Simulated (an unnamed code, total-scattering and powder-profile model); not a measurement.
# A powder scan of NaLiMnO2

Simulated profile: kinematic lines, pseudo-Voigt shape with a Gaussian part from the instrument and a Lorentzian part 0.9λ/(D cos θ) + 4ε tan θ from the sample; no absorption or asymmetry.

Set-up: X-rays of λ = 0.4592 Å; 2° to 25° in steps of 0.005°; instrument width H² = U tan²θ + V tan θ + W with U = 0.00135, V = -0.000138, W = 7.94e-05 deg²; strongest peak 30000 counts, Poisson noise, background 0.5 % of it at low angle. The phase is pure NaLiMnO2. The structure is made up (other elements in a known structure type) and was relaxed with DFT (PBEsol) in that symmetry; it need not be stable. Peaks picked from the smoothed scan:

```
2θ (°)  height  FWHM (°)
 4.440    51.4     0.029
 8.887    15.6     0.030
 9.149    41.2     0.032
10.173   100.0     0.032
12.768    48.3     0.033
13.347    11.1     0.033
15.880    39.3     0.035
16.205    31.0     0.033
16.497     7.5     0.033
17.829     0.9     0.037
18.225     9.7     0.035
18.356     4.2     0.030
18.894    13.0     0.035
20.072    10.6     0.034
20.427     8.9     0.037
20.800    13.7     0.036
22.336     1.0     0.036
22.764     7.7     0.037
23.962     1.7     0.036
24.181     3.8     0.038
24.361     2.6     0.036
24.776     8.5     0.038
```

Picked widths are read at half the prominence, so those of peaks with close neighbours or at the end of the range are artefacts.

**Task.** Index the well-separated peaks and refine the cell.

On hexagonal axes (1/d² = 4(h² + hk + k²)/(3a²) + l²/c²) the peaks free of neighbours at other d are 4.440° = 001, 8.887° = 002, 9.149° = 100, 10.173° = 101, 12.768° = 012, 13.347° = 003, 15.880° = 110, 16.205° = 103, 16.497° = 111, 18.225° = 112, 18.356° = 200, 18.894° = 201, 20.072° = 104, 20.427° = 202, 20.800° = 113, 22.764° = 023, 24.181° = 105, 24.361° = 210. Least squares on the picked positions gives a = 3.3244 Å, c = 5.9272 Å, r.m.s. 0.0004° in 2θ. The other picked peaks are weak, overlap or lie at the end of the range, and are left out of the fit.

The simulation used a = 3.3243 Å, c = 5.9272 Å in P3m1, with crystallites of 100 nm and microstrain 0.0002; 22 lines above 0.2 % of the strongest lie in the range and 22 maxima were picked. The fitted edges miss the true ones by up to 0.0000 Å.

In the true structure no condition holds for general hkl: the lattice is primitive. The space group sets no further condition on zones or rows. Absences alone leave P3, P-3, P312, P321, P3m1, P31m, P-31m, P-3m1, P6, P-6, P6/m, P622, P6mm, P-6m2, P-62m and P6/mmm; intensities must choose among them.

Run time: 53 s on 4 threads of Arm Neoverse V2, shared host (unnamed code, cell relaxation, PBEsol, spin-polarised, NaLiMnO2, 5 atoms, k-mesh 10×10×5, cutoff 420 eV).

[Logs are printed without paths, hosts, clocks, repeated set-up lines and the standing remarks that a program may print on its own settings, such as how far it seeks lower states.]

[A formula made up here can match a known compound.]
